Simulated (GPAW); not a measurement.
# hexane-1,6-dithiol between two Ag chains: converging a transmission, part 4 of 4

Wanted: a convergence study of zero-bias transport through hexane-1,6-dithiol between two Ag chains, with run times.

GPAW 26.7.0; GPAW LCAO, PAW setups; Landauer transmission from Green's functions with principal layers (ASE), zero bias.

So far, conductance (G₀): step 2 (the reference run) 0.00987; step 10 (smearing 0.2 eV) 0.00345; step 11 (smearing 0.4 eV) 0.00127; step 13 (k-points along the lead 21, n lead 2, period 5.32 Å) 0.0135; step 14 (k-points along the lead 14, n lead 3, period 7.98 Å) 0.00977.

### 17. Broadening: eta = 1e-06

The broadening keeps the Green's functions finite; too large a value absorbs electrons where channels are open and leaks them where none are.

This step: GPAW LCAO, PAW setups; Landauer transmission from Green's functions with principal layers (ASE), zero bias (GPAW 26.7.0).

run.py reads:

```python
import json
import numpy as np
from ase import Atoms
from ase.transport.calculators import TransportCalculator
from gpaw import GPAW, FermiDirac
from gpaw.lcao.tools import get_lcao_hamiltonian
from scipy.linalg import eigh

# The junction with lead layers at both ends, along the third cell vector
device = Atoms(
    ['Ag', 'Ag', 'Ag', 'Ag', 'Ag', 'Ag', 'S', 'H', 'C', 'H', 'H', 'C', 'H', 'H', 'C', 'H', 'H', 'C', 'H', 'H', 'C', 'H', 'H', 'C', 'H', 'S', 'Ag', 'Ag', 'Ag', 'Ag', 'Ag', 'Ag'],
    positions=[
        [6.24094, 5.16901, 1.33000],
        [6.24094, 5.16901, 3.99000],
        [6.24094, 5.16901, 6.65000],
        [6.24094, 5.16901, 9.31000],
        [6.24094, 5.16901, 11.97000],
        [6.24094, 5.16901, 14.63000],
        [7.47113, 5.09213, 16.73578],
        [6.33224, 6.58729, 18.22548],
        [6.68979, 5.55586, 18.30717],
        [5.82190, 4.90811, 18.46698],
        [8.55348, 6.06410, 19.28198],
        [7.68278, 5.41968, 19.45769],
        [8.04715, 4.38647, 19.52082],
        [6.66687, 6.83702, 20.73472],
        [7.03385, 5.80486, 20.78982],
        [6.16469, 5.16174, 20.97430],
        [8.89146, 6.31885, 21.76537],
        [8.02326, 5.67428, 21.94932],
        [8.39179, 4.64263, 22.00346],
        [7.00368, 7.08802, 23.21903],
        [7.37389, 6.05690, 23.28194],
        [6.50704, 5.40772, 23.45890],
        [9.23187, 6.58192, 24.26861],
        [8.36969, 5.92738, 24.43131],
        [8.73503, 4.89866, 24.51222],
        [7.59261, 6.38738, 26.00654],
        [6.24094, 5.16901, 27.63201],
        [6.24094, 5.16901, 30.29201],
        [6.24094, 5.16901, 32.95201],
        [6.24094, 5.16901, 35.61201],
        [6.24094, 5.16901, 38.27201],
        [6.24094, 5.16901, 40.93201]],
    cell=[[12.48187, 0.0, 0.0], [0.0, 10.33802, 0.0], [0.0, 0.0, 42.26201]],
    pbc=True)

# One principal layer of the lead: the first 4 atoms of the device
lead = Atoms(
    ['Ag', 'Ag', 'Ag', 'Ag'],
    positions=[
        [6.24094, 5.16901, 1.33000],
        [6.24094, 5.16901, 3.99000],
        [6.24094, 5.16901, 6.65000],
        [6.24094, 5.16901, 9.31000]],
    cell=[[12.48187, 0.0, 0.0], [0.0, 10.33802, 0.0], [0.0, 0.0, 10.64]],
    pbc=True)

settings = dict(mode='lcao', basis='dzp', xc='LDA', h=0.2,
                occupations=FermiDirac(0.1), maxiter=250,
                mixer=dict(beta=0.1, nmaxold=8, weight=100.0),
                convergence=dict(density=0.0001))
energies = np.arange(-3, 3 + 1e-9, 0.075)
eta = 1e-06
n1, n2 = 1, 1
# k and -k transmit alike, so half of the mesh across the current serves
mesh = [(i, j) for i in range(n1) for j in range(n2) if (i, j) <= (-i % n1, -j % n2)]
weights = np.array([1 if (i, j) == (-i % n1, -j % n2) else 2 for i, j in mesh]) / (n1 * n2)

# [... helper functions left out ...]
fermi_lead = ground_state(lead, (1, 1, 11), 'lead.txt')
fermi_device = ground_state(device, (1, 1, 2), 'device.txt')
# [... loop over the mesh left out, but for ...]
        # Shift the lead onto the potential of the device's first layer
        shift = ((H[:, 0, 0] - H0[:, 0, 0]) / S0[0, 0]).real.mean()
# [...]
kT = 8.617333e-5 * 300
bias = [0.1, 0.2, 0.5, 1.0, 1.5, 2.0]
# [... integrals and printing left out ...]
```

Launch:

```
$ OMP_NUM_THREADS=1 OPENBLAS_NUM_THREADS=2 python run.py
```

Log:

```text
basis functions: device 488, principal layer 108
Fermi level: lead -4.5497 eV, device -4.4801 eV; lead shifted by 0.0053 eV
largest coupling past the next layer 3.39e-05 eV, largest misfit of the first layer 0.130 eV
  E-E_F (eV)   T (one spin)  channels
    -3.000    5.4069e-01    3.0000
    -2.925    6.2993e-01    3.0000
    -2.850    3.2796e-01    3.0000
    -2.775    1.8014e-01    3.0000
    -2.700    1.9846e-02    3.0000
    -2.625    3.2557e-02    3.0000
    -2.550    1.3594e-01    3.0000
    -2.475    3.4100e-01    3.0000
    -2.400    9.2518e-01    3.0000
    -2.325    6.7742e-01    5.0000
    -2.250    2.6135e-01    5.0000
    -2.175    1.4551e-01    5.0000
    -2.100    4.4442e-01    3.0000
    -2.025    6.2303e-02    3.0000
    -1.950    3.9120e-02    3.0000
    -1.875    2.4942e-02    3.0000
[...]
2.475    1.0890e-05    1.0000
     2.550    7.6352e-06    1.0000
     2.625    4.8666e-06    1.0000
     2.700    2.6346e-06    1.0000
     2.775    1.0161e-06    1.0000
     2.850    1.2405e-07    1.0000
     2.925    1.2688e-07    1.0000
     3.000    1.2904e-06    1.0000
conductance at 300 K: 0.0098937 G0 a cell; thermopower 92.07 uV/K
current from the zero-bias T(E) at 0.1 V: 0.082594 uA
current from the zero-bias T(E) at 0.2 V: 0.2096 uA
current from the zero-bias T(E) at 0.5 V: 1.6461 uA
current from the zero-bias T(E) at 1.0 V: 2.359 uA
current from the zero-bias T(E) at 1.5 V: 2.5651 uA
current from the zero-bias T(E) at 2.0 V: 2.9049 uA
```

Elapsed: 3.7 min, on 2 threads of Intel Xeon Platinum 8175M at 2.50GHz (Skylake/Cascade Lake), shared host; peak memory 2.2 GiB.

This step gave:

```yaml
conductance: 0.009894 G₀
thermopower: 92.07 μV/K
largest_coupling_past_the_next_principal_layer: 3.39e-5 eV
largest_misfit_of_the_first_principal_layer: 0.1303 eV
shift_that_aligns_the_lead: 0.005331 eV
basis_functions_of_a_principal_layer: 108
transmission_at_the_fermi_level_one_spin: 0.008134
```

One spin. The transmission, zone mean by energy, zero at the Fermi level:

| energy (eV) | transmission, zone mean |
| --- | --- |
| -3.00 | 0.541 |
| -2.92 | 0.630 |
| -2.85 | 0.328 |
| -2.70 | 0.0198 |
| -2.55 | 0.136 |
| -2.40 | 0.925 |
| -2.33 | 0.677 |
| -2.17 | 0.146 |
| -2.10 | 0.444 |
| -2.02 | 0.0623 |
| -1.88 | 0.0249 |
| -1.73 | 0.00869 |
| -1.57 | 6.5e-5 |
| -1.35 | 0 |
| -1.20 | 0 |
| -1.05 | 0 |
| -0.90 | 0.0205 |
| -0.75 | 0.0211 |
| -0.60 | 0.00650 |
| -0.38 | 0.00969 |
| -0.23 | 0.360 |
| -0.07 | 0.0176 |
| 0.00 | 0.00813 |
| 0.07 | 0.00465 |
| 0.23 | 0.00203 |
| 0.38 | 0.00110 |
| 0.60 | 5.6e-4 |
| 0.75 | 3.9e-4 |
| 0.90 | 2.9e-4 |
| 1.05 | 2.2e-4 |
| 1.20 | 1.7e-4 |
| 1.35 | 1.3e-4 |
| 1.57 | 9.2e-5 |
| 1.73 | 7.1e-5 |
| 1.88 | 5.4e-5 |
| 2.02 | 4.0e-5 |
| 2.17 | 2.8e-5 |
| 2.33 | 1.9e-5 |
| 2.55 | 7.6e-6 |
| 2.70 | 2.6e-6 |
| 2.85 | 1.2e-7 |
| 3.00 | 1.3e-6 |

Crossings of the lead's bands, unfolded to its shortest repeat. The open channels, zone mean by energy, zero at the Fermi level:

| energy (eV) | open channels, zone mean |
| --- | --- |
| -3.00 | 3 |
| -2.77 | 3 |
| -2.55 | 3 |
| -2.40 | 3 |
| -2.17 | 5 |
| -1.95 | 3 |
| -1.73 | 3 |
| -1.57 | 1 |
| -1.35 | 0 |
| -1.12 | 0 |
| -0.90 | 1 |
| -0.75 | 1 |
| -0.53 | 1 |
| -0.30 | 1 |
| -0.07 | 1 |
| 0.00 | 1 |
| 0.07 | 1 |
| 0.30 | 1 |
| 0.53 | 1 |
| 0.75 | 1 |
| 0.90 | 1 |
| 1.12 | 1 |
| 1.35 | 1 |
| 1.57 | 1 |
| 1.73 | 1 |
| 1.95 | 1 |
| 2.17 | 1 |
| 2.40 | 1 |
| 2.55 | 1 |
| 2.77 | 1 |
| 3.00 | 1 |

Not self-consistent under bias; the bias window is split evenly. Table of current through one cell, from the zero-bias transmission by bias:

| bias (V) | current through one cell, from the zero-bias transmission (μA) |
| --- | --- |
| 0.100 | 0.0826 |
| 0.200 | 0.210 |
| 0.500 | 1.65 |
| 1.000 | 2.36 |
| 1.500 | 2.57 |
| 2.000 | 2.90 |

The conductance, 0.00989 G₀, lies 0.2 % above that of the base run.

### 18. Broadening: eta = 0.001

Edit run.py of step 17 so:

```diff
@@ -63,3 +63,3 @@
 energies = np.arange(-3, 3 + 1e-9, 0.075)
-eta = 1e-06
+eta = 0.001
 n1, n2 = 1, 1
```

Log:

```text
basis functions: device 488, principal layer 108
Fermi level: lead -4.5497 eV, device -4.4801 eV; lead shifted by 0.0053 eV
largest coupling past the next layer 3.39e-05 eV, largest misfit of the first layer 0.130 eV
  E-E_F (eV)   T (one spin)  channels
    -3.000    5.1588e-01    3.0000
    -2.925    5.3595e-01    3.0000
    -2.850    3.1360e-01    3.0000
    -2.775    1.7052e-01    3.0000
    -2.700    1.9092e-02    3.0000
    -2.625    3.1248e-02    3.0000
    -2.550    1.3043e-01    3.0000
    -2.475    3.2117e-01    3.0000
    -2.400    8.5829e-01    3.0000
    -2.325    6.3563e-01    5.0000
    -2.250    2.5171e-01    5.0000
    -2.175    1.3982e-01    5.0000
    -2.100    1.3092e-01    3.0000
    -2.025    6.0163e-02    3.0000
    -1.950    3.7748e-02    3.0000
    -1.875    2.4011e-02    3.0000
[...]
2.475    1.0802e-05    1.0000
     2.550    7.5735e-06    1.0000
     2.625    4.8269e-06    1.0000
     2.700    2.6123e-06    1.0000
     2.775    1.0060e-06    1.0000
     2.850    1.2004e-07    1.0000
     2.925    1.2196e-07    1.0000
     3.000    1.2766e-06    1.0000
conductance at 300 K: 0.0096783 G0 a cell; thermopower 90.85 uV/K
current from the zero-bias T(E) at 0.1 V: 0.080679 uA
current from the zero-bias T(E) at 0.2 V: 0.20366 uA
current from the zero-bias T(E) at 0.5 V: 1.5505 uA
current from the zero-bias T(E) at 1.0 V: 2.2244 uA
current from the zero-bias T(E) at 1.5 V: 2.4221 uA
current from the zero-bias T(E) at 2.0 V: 2.7412 uA
```

The job ended after 4 min (2 threads; peak memory 2.2 GiB).

This step gave:

```
conductance                                : 0.009678 G₀
thermopower                                : 90.85 μV/K
transmission at the Fermi level (one spin) : 0.007980
```

One spin. The transmission, zone mean by energy, zero at the Fermi level:

| energy (eV) | transmission, zone mean |
| --- | --- |
| -3.00 | 0.516 |
| -2.77 | 0.171 |
| -2.55 | 0.130 |
| -2.40 | 0.858 |
| -2.17 | 0.140 |
| -1.95 | 0.0377 |
| -1.73 | 0.00824 |
| -1.57 | 6.2e-5 |
| -1.35 | 0 |
| -1.12 | 0 |
| -0.90 | 0.0190 |
| -0.75 | 0.0201 |
| -0.53 | 0.00470 |
| -0.30 | 0.0314 |
| -0.23 | 0.330 |
| -0.07 | 0.0172 |
| 0.00 | 0.00798 |
| 0.07 | 0.00457 |
| 0.30 | 0.00145 |
| 0.53 | 6.7e-4 |
| 0.75 | 3.9e-4 |
| 0.90 | 2.9e-4 |
| 1.12 | 1.9e-4 |
| 1.35 | 1.3e-4 |
| 1.57 | 9.1e-5 |
| 1.73 | 7.0e-5 |
| 1.95 | 4.6e-5 |
| 2.17 | 2.8e-5 |
| 2.40 | 1.4e-5 |
| 2.55 | 7.6e-6 |
| 2.77 | 1.0e-6 |
| 3.00 | 1.3e-6 |

Crossings of the lead's bands, unfolded to its shortest repeat. Table of open channels, zone mean by energy, zero at the Fermi level:

| energy (eV) | open channels, zone mean |
| --- | --- |
| -3.00 | 3 |
| -2.85 | 3 |
| -2.70 | 3 |
| -2.55 | 3 |
| -2.33 | 5 |
| -2.17 | 5 |
| -2.02 | 3 |
| -1.88 | 3 |
| -1.73 | 3 |
| -1.57 | 1 |
| -1.35 | 0 |
| -1.20 | 0 |
| -1.05 | 0 |
| -0.90 | 1 |
| -0.75 | 1 |
| -0.60 | 1 |
| -0.38 | 1 |
| -0.23 | 1 |
| -0.07 | 1 |
| 0.00 | 1 |
| 0.07 | 1 |
| 0.23 | 1 |
| 0.38 | 1 |
| 0.60 | 1 |
| 0.75 | 1 |
| 0.90 | 1 |
| 1.05 | 1 |
| 1.20 | 1 |
| 1.35 | 1 |
| 1.57 | 1 |
| 1.73 | 1 |
| 1.88 | 1 |
| 2.02 | 1 |
| 2.17 | 1 |
| 2.33 | 1 |
| 2.55 | 1 |
| 2.70 | 1 |
| 2.85 | 1 |
| 3.00 | 1 |

Not self-consistent under bias; the bias window is split evenly. The current through one cell, from the zero-bias transmission by bias:

| bias (V) | current through one cell, from the zero-bias transmission (μA) |
| --- | --- |
| 0.100 | 0.0807 |
| 0.200 | 0.204 |
| 0.500 | 1.55 |
| 1.000 | 2.22 |
| 1.500 | 2.42 |
| 2.000 | 2.74 |

The conductance, 0.00968 G₀, lies 2.0 % below that of the base run.

### 19. Broadening: eta = 0.01

Edit run.py of step 18 so:

```diff
@@ -63,3 +63,3 @@
 energies = np.arange(-3, 3 + 1e-9, 0.075)
-eta = 0.001
+eta = 0.01
 n1, n2 = 1, 1
```

Log:

```text
basis functions: device 488, principal layer 108
Fermi level: lead -4.5497 eV, device -4.4801 eV; lead shifted by 0.0053 eV
largest coupling past the next layer 3.39e-05 eV, largest misfit of the first layer 0.130 eV
  E-E_F (eV)   T (one spin)  channels
    -3.000    3.3812e-01    3.0000
    -2.925    2.9212e-01    3.0000
    -2.850    2.1033e-01    3.0000
[...]
2.925    8.7250e-08    1.0000
     3.000    1.1658e-06    1.0000
conductance at 300 K: 0.007946 G0 a cell; thermopower 81.54 uV/K
current from the zero-bias T(E) at 0.1 V: 0.06549 uA
current from the zero-bias T(E) at 0.2 V: 0.1587 uA
current from the zero-bias T(E) at 0.5 V: 0.95362 uA
current from the zero-bias T(E) at 1.0 V: 1.3805 uA
current from the zero-bias T(E) at 1.5 V: 1.5171 uA
current from the zero-bias T(E) at 2.0 V: 1.6971 uA
```

It took 4 min on 2 threads; peak memory 2.2 GiB.

The conductance, 0.00795 G₀, lies 20 % below that of the base run.

### 20. Broadening: eta = 0.05

Edit run.py of step 19 so:

```diff
@@ -63,3 +63,3 @@
 energies = np.arange(-3, 3 + 1e-9, 0.075)
-eta = 0.01
+eta = 0.05
 n1, n2 = 1, 1
```

Log:

```text
basis functions: device 488, principal layer 108
Fermi level: lead -4.5497 eV, device -4.4801 eV; lead shifted by 0.0053 eV
largest coupling past the next layer 3.39e-05 eV, largest misfit of the first layer 0.130 eV
  E-E_F (eV)   T (one spin)  channels
    -3.000    5.3328e-02    3.0000
    -2.925    5.0475e-02    3.0000
    -2.850    3.8639e-02    3.0000
[...]
2.925    7.7868e-08    1.0000
     3.000    8.8536e-07    1.0000
conductance at 300 K: 0.0033109 G0 a cell; thermopower 55.8 uV/K
current from the zero-bias T(E) at 0.1 V: 0.026463 uA
current from the zero-bias T(E) at 0.2 V: 0.057891 uA
current from the zero-bias T(E) at 0.5 V: 0.2003 uA
current from the zero-bias T(E) at 1.0 V: 0.29204 uA
current from the zero-bias T(E) at 1.5 V: 0.32179 uA
current from the zero-bias T(E) at 2.0 V: 0.34066 uA
```

It took 4.7 min on 2 threads; peak memory 2.2 GiB.

The conductance, 0.00331 G₀, lies 66 % below that of the base run.

### 21. Convergence in the broadening

The runs and the base run on one axis.

This step: convergence of the conductance (GPAW 26.7.0).

Conductance against log10 of the broadening in eV:

| log10 of the broadening in eV | conductance (G₀) |
| --- | --- |
| -6.00 | 0.00989 |
| -4.00 | 0.00987 |
| -3.00 | 0.00968 |
| -2.00 | 0.00795 |
| -1.30 | 0.00331 |

### 22. What came out

```json
{
 "conductance at the base settings": "0.00987 G₀",
 "range over the energy step (0.0125 to 0.2 eV)": "0.00961 to 0.0128 G₀",
 "range over the smearing (0.01 to 0.4 eV)": "0.00127 to 0.0658 G₀",
 "range over the periods in a principal layer (2 to 5)": "0.00977 to 0.0135 G₀",
 "range over the broadening (1.0e-6 to 0.05 eV)": "0.00331 to 0.00989 G₀"
}
```

**Reading.** At the base settings the conductance, averaged at 300 K, is 0.00987 G₀. In the energy step, 0.075 eV already gives the conductance within 3 % of the finest value tried; currents at finite bias may need more. The smearing of the SCF moves the conductance between 0.00127 and 0.0658 G₀; a narrow width also needs more k-points. In the periods in a principal layer, 3 already gives the conductance within 3 % of the finest value tried; currents at finite bias may need more. In the broadening, 0.001 eV already gives the conductance within 3 % of the finest value tried; currents at finite bias may need more. Over the ranges tried, the smearing moves it most, counted as a ratio. The geometry was built from estimated bond lengths and not relaxed, so the numbers describe this model structure. Semilocal functionals put molecular levels too near the Fermi level, so such conductances usually come out too high, and chain electrodes have a sharper density of states than real ones. An evenly spaced straight chain is an idealisation: free chains tend to dimerise, zigzag or, where a band edge lies near the Fermi level, turn magnetic. The currents use the zero-bias T(E) throughout, which holds only while the bias is small against the distance to the nearest feature.

[Logs are printed without paths, hosts, clocks, repeated set-up lines and the standing remarks that a program may print on its own settings, such as how far it seeks lower states.]

[Hosts, paths, dates, database ids (printed as entryN), source tags and the programs' standing remarks are cut or masked in the printed files.]
